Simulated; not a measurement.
# Calculated records

Electron–phonon scattering in Ir(100) film of 5 layers. The cell holds 5 atoms: 5 Ir. Cell: a = 2.709 Å, b = 2.709 Å, c = 39.160 Å, α = 90.0°, β = 90.0°, γ = 90.0°. It derives from Ir. Vacuum lies along c. The calculation used DFT PBE, scalar-relativistic, plane waves, PAW; PAW set soft_1, with cutoff 420 eV, 12×12×1 k-mesh, Methfessel-Paxton occupations, smearing width 0.2 eV, 16×16×1 scattering mesh, 3×3×1 q-mesh, PAW set soft 1 in one of its runs. The run is PBE, q 3×3×1, k 12×12×1, scattering 16×16×1, the coupling constant λ is 0.334 and the log mean phonon energy ħω_log is 16.1 meV. The states at the Fermi level are 2.58 states/eV/spin/cell and the sheet resistance at 300 K is 61.4 Ω per square. The change between its two finest scattering meshes is λ 7 %, resistivity at 300 K 12 %. The time of that run is 31 min. It took 9 runs, 67 min in all on 4 threads of Arm Neoverse V1, shared host (the runs of this entry). On the last rung that gave a resistivity at the base settings (q 3×3×1, k 12×12×1, scattering 16×16×1), Ir(100) film of 5 layers has λ = 0.33 and a phonon-limited sheet resistance of 61.4 Ω per square at 300 K. Values taken over the cell's volume include its vacuum. The program's warnings: eigensolver not converged and symmetry narrowed by fft grid. The resistivity is not converged: the component that moves most changes by 12 % between the two finest meshes at 300 K. No spin–orbit coupling, which matters for Ir. The structure is a hand-built model. In the run quoted no mode is imaginary at the wavevectors of the 3×3×1 mesh; wavevectors off that mesh are interpolated. Only scattering by harmonic phonons counts; impurities, grain boundaries and thermal expansion are left out. The structure was built by hand as an ordered model, and its stability against other phases was not tested.

```xyz
5
Lattice="2.7086 0.0000 0.0000 0.0000 2.7086 0.0000 0.0000 0.0000 39.1600" Properties=species:S:1:pos:R:3
Ir    0.0000    0.0000    5.5289
Ir    1.3543    1.3543    7.3723
Ir    0.0000    0.0000    9.3400
Ir    1.3543    1.3543   11.3077
Ir    0.0000    0.0000   13.1511
```

[Logs are printed without paths, hosts, clocks, repeated set-up lines and the standing remarks that a program may print on its own settings, such as how far it seeks lower states.]

[Hosts, paths, dates, database ids (printed as entryN), source tags and the programs' standing remarks are cut or masked in the printed files.]
